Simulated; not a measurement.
# Quasiparticle gap of SnS2 (1T monolayer), part 2 of 2

Aim: the quasiparticle gap of SnS2 (1T monolayer), starting from PBEsol.

PBEsol, then G0W0 on it, plane waves, PAW. Known limits of the many-body steps: finite bands, screening cutoff and k mesh; no spin-orbit coupling in G0W0.

So far. Step 2 (The PBEsol band structure): Over mesh and path the gap is 1.520 eV, from k = (0.150, 0.000, 0.000) to k = (0.500, 0.000, 0.000). The least direct gap found is 1.812 eV, at k = (0.500, 0.000, 0.000). On the 6×6×1 mesh alone the same run gives 1.526 eV, so that mesh misses an edge of PBEsol: 1.526 − 1.520 = +0.006 eV. The program's warnings for this run: xc potential rough in thin density.

### Step 4. Spin-orbit coupling

This run has two-component orbitals with spin-orbit coupling.

This step: DFT, PBEsol with spin-orbit coupling, plane waves, PAW; PAW set soft_1.

The input, input.yaml:

```yaml
crystal:
  lattice:
    - [3.6201375168, 0.0, 0.0]
    - [-1.8100687584, 3.1351310548, 0.0]
    - [0.0, 0.0, 29.1]
  atoms:
    - { symbol: Sn, position: [0.0, 0.0, 0.5] }
    - { symbol: S, position: [0.3333333333, 0.6666666667, 0.5508457776] }
    - { symbol: S, position: [0.6666666667, 0.3333333333, 0.4491542224] }
  periodic: [true, true, false]
kpoints:
  mp_grid: { grid: [6, 6, 1] }
  band_path:
    path:
      - [0.0, 0.0, 0.0]
      - [0.5, 0.0, 0.0]
      - [0.3333333333, 0.3333333333, 0.0]
      - [0.15, 0.0, 0.0]
    npoints: 1
hamiltonian:
  xc: pbesol
  pseudopotentials: { kind: paw_fr, paw: { folder: soft_1 }, xc_functional: pbe }
scf:
  occupations: { method: fixed }
  n_extra_bands: 10
magnetization:
  noncollinear: true
  spin_orbit: true
output:
  eigenvalues: true
```

Command:

```bash
dft run input.yaml --threads 8 --pin off --max-ram 17510MiB --backend cpu --events-out ev --progress --plain --runs-dir out
```

Numbers of over 12 decimals in the logs are rounded to 6 here.

What it wrote:

```text
[...]
non-collinear run that drives no moment, with spin-orbit: no starting moment large enough to seed its density (crystal.atoms[].spin), no starting occupations that ask for one, no magnetisation constraint and no magnetic field, so the semilocal B_xc is pinned to zero
Crystal: 3 atoms, lattice volume = 330.274 Å³
Basis set: ecut = 420 eV, 6337 PW (Γ)
Bands: 36, of which v1, the nominal top of the filled ones, is band 26 counted from 1 (25 counted from 0)
Symmetry: 12 space group operations + 12 with time reversal
[...]
k-points: 7 of 36
Projection manifold: j_resolved (fully-relativistic pseudo-atomic orbitals)
[...]
SCF iter   1: F=—  HF=-7723.432589 eV  |F-HF|=—  |Δ(HF+E_count)|=         —  Δρ=1.74e-2  dr2=1.48e0  dr2_m=0.00e0 (ungated)  ethr=3.10e-3  |M|=0.00e0 ∫|m|=0.00e0 μB  |m|>n=0.0e0 m-floor=0.0e0 τ_xc=0.0e0  β_m=0.30  ⟨swp⟩=8.4  Hψ=759  notcnv=0  defer=40
[...]
SCF iter   9: F=-7722.961753 eV  HF=-7722.961753 eV  |F-HF|=2.92e-8  |Δ(HF+E_count)|=   1.57e-7  Δρ=2.57e-6  dr2=3.06e-8  dr2_m=0.00e0 (ungated)  ethr=3.85e-10  |M|=0.00e0 ∫|m|=0.00e0 μB  |m|>n=0.0e0 m-floor=0.0e0 τ_xc=0.0e0  ⟨swp⟩=2.6  Hψ=415  notcnv=0
SCF 1 converged in 9 iterations: F = -7722.961753 eV  dr2 = 3.06e-8
[...]
SCF converged after 9 iterations
Magnetization: |M| = 0.0000 μB,  M = (+0.0000, +0.0000, +0.0000) μB
Absolute magnetization: 0.0000 μB (∫|m|)
  site 0: m = (+0.0000, +0.0000, +0.0000) μB, |m| = 0.0000 μB  (R = 1.06 Å)
  site 1: m = (+0.0000, +0.0000, +0.0000) μB, |m| = 0.0000 μB  (R = 1.06 Å)
  site 2: m = (+0.0000, +0.0000, +0.0000) μB, |m| = 0.0000 μB  (R = 1.06 Å)
Free energy (F): -7722.961753 eV
[...]
Internal energy: -7722.961753 eV  (E = F + TS)
E sigma→0 (E₀):  -7722.961753 eV
Fermi energy:    -6.704240 eV
[...]
--- Band table (eV; the first three rows and the last of 7) ---
  k-point 0: bands = [... 22 lower, -6.8037, -6.8037, -6.7579, -6.7579, -4.1546, -4.1546, -2.9474, -2.9474, ... 6 higher]
  k-point 1: bands = [... 22 lower, -7.5407, -7.5407, -6.7042, -6.7042, -3.6532, -3.6532, -2.0710, -2.0710, ... 6 higher]
  k-point 2: bands = [... 22 lower, -7.3165, -7.3165, -6.8810, -6.8810, -4.6358, -4.6358, -1.8400, -1.8400, ... 6 higher]
  k-point 6: bands = [... 22 lower, -7.4540, -7.4540, -7.4445, -7.4445, -4.0286, -4.0286, -0.7730, -0.7730, ... 6 higher]
  ° read free of the cell's end (the report's vacuum.weakly_bound_levels)
```

Run time: 3.9 s. Hardware: 8 threads of AMD EPYC 7B13 (Zen 3), shared host; peak memory 1.4 GiB.

This step gave:

* gap: 1.523 eV
* valence top at: k = (0.150, 0.000, 0.000)
* conduction bottom at: M
* least direct gap: 1.815 eV
* cell height: 29.10 Å
* thickness between outer atoms: 2.959 Å
* ionisation potential (top face): 6.698 eV
* electron affinity (top face): 5.174 eV

Over mesh and listed points the gap is 1.523 eV, from k = (0.150, 0.000, 0.000) to k = (0.500, 0.000, 0.000). The least direct gap found is 1.815 eV, at k = (0.500, 0.000, 0.000). On the 6×6×1 mesh alone the same run gives 1.530 eV, so that mesh misses an edge of PBEsol+SOC: 1.530 − 1.523 = +0.007 eV. PBEsol+SOC against PBEsol: 1.523 − 1.520 = +0.003 eV, with the same mesh, set of files (read in its fully relativistic form for the spin-orbit run) and cutoff, and both edges at the same k points. The spin-orbit run sees mesh and listed points alone, so its gap is an upper bound: the coupling can move an edge off these points, and the change over the zone, its sign included where it is small, is not known.

### Step 5. Side by side

Each gap is the least one over the points named; times are wall times on shared hosts, not benchmarks. A G0W0 time includes the run's own self-consistent start. Runs with listed points see these and the mesh alone, so an edge that moves elsewhere is missed. Rows marked * are further runs, not shown as steps, whose inputs differ from the G0W0 step on the same start in the columns given; solver thresholds can differ too. Symmetry makes (0.500, 0.000, 0.000) and (0.000, -0.500, 0.000) one point.

```tsv
level	mesh	files, cutoff	bands summed, screening	points	gap (eV)	valence top	conduction bottom	least direct gap (eV)	time
PBEsol	6×6×1	soft_1 PAW, 420 eV	-	mesh and path	1.520	(0.150, 0.000, 0.000)	(0.500, 0.000, 0.000)	1.812	1.2 s
PBEsol+SOC	6×6×1	soft_1 PAW, 420 eV	-	mesh and listed points	1.523	(0.150, 0.000, 0.000)	(0.500, 0.000, 0.000)	1.815	3.9 s
G0W0@PBEsol*	6×6×1	soft_1 PAW, 420 eV	209, 41 eV	all 7 irreducible mesh points	2.880	(0.000, 0.167, 0.000)	(0.000, -0.500, 0.000)	3.217	14 s
G0W0@PBEsol	6×6×1	soft_1 PAW, 420 eV	500, 75 eV	all 7 irreducible mesh points	2.887	(0.000, 0.167, 0.000)	(0.000, -0.500, 0.000)	3.205	62 s
```

### Step 6. Results

```
PBEsol gap over mesh and path                      : 1.520 eV, from k = (0.150, 0.000, 0.000) to k = (0.500, 0.000, 0.000)
G0W0@PBEsol gap over all 7 irreducible mesh points : 2.887 eV, from k = (0.000, 0.167, 0.000) to k = (0.000, -0.500, 0.000)
PBEsol+SOC gap over mesh and listed points         : 1.523 eV
GW settings                                        : 6×6×1 mesh, 487 empty bands, screening to 75 eV, PAW set soft_1 files
known limits                                       : finite bands, screening cutoff and k mesh; no spin-orbit coupling in G0W0
```

**Reading.** Over all 7 irreducible mesh points the G0W0 gap is 2.887 eV, from k = (0.000, 0.167, 0.000) to k = (0.000, -0.500, 0.000). The PBEsol gap of this run on the mesh is 1.526 eV. The two states that bound the G0W0 gap lie that far apart at the start, so the correction of the gap is 2.887 − 1.526 = +1.361 eV. The valence state moves by −7.274 − (−6.707) = −0.567 eV and the conduction state by −4.388 − (−5.181) = +0.793 eV, on the run's own scale; with 209 bands the edge states move by −0.275 and +1.078 eV, so the split between the edges depends on the bands and cutoff. Over mesh and path, PBEsol puts the valence top at k = (0.150, 0.000, 0.000), where no G0W0 correction was computed. The G0W0 gap over the whole zone is therefore not known from this run; at its settings it can only be equal to or under the 2.887 eV found, and no correction is carried over from another point. For the start itself the gap is 1.520 eV over mesh and path and 1.526 eV on the mesh of the G0W0 run. From 209 bands and 41 eV to 500 bands and 75 eV the gap moves by 2.887 − 2.880 = +0.007 eV; bands and screening cutoff rise together, so their parts are not told apart. Two runs can't test a law of convergence, so the limit is not known. PBEsol+SOC against PBEsol: 1.523 − 1.520 = +0.003 eV, with the same mesh, set of files (read in its fully relativistic form for the spin-orbit run) and cutoff, and both edges at the same k points. The spin-orbit run sees mesh and listed points alone, so its gap is an upper bound: the coupling can move an edge off these points, and the change over the zone, its sign included where it is small, is not known. What spin-orbit coupling does to the G0W0 levels was not computed, so no sum with the G0W0 gap is formed. The G0W0 runs are scalar-relativistic. No pair of G0W0 runs that differ in the mesh alone is shown (6×6×1 is a supercell whose nearest images lie 22 Å apart), so the error from the mesh is not known here. G0W0 is shown with one set of atomic data (soft_1 PAW), so the error from the files is not known here.

[Paths, hosts, dates, memory and timing lines, banners, echoed tables and standing remarks are left out of the program output.]

[Logs are printed without paths, hosts, clocks, repeated set-up lines and the standing remarks that a program may print on its own settings, such as how far it seeks lower states.]

[Runs of the session that timed out or met a known fault of the program may be left out.]

[Cells called generated may have been cut or substituted from an entry of the Crystallography Open Database or the Materials Project.]

[Hosts, paths, dates, database ids (printed as entryN), source tags and the programs' standing remarks are cut or masked in the printed files.]
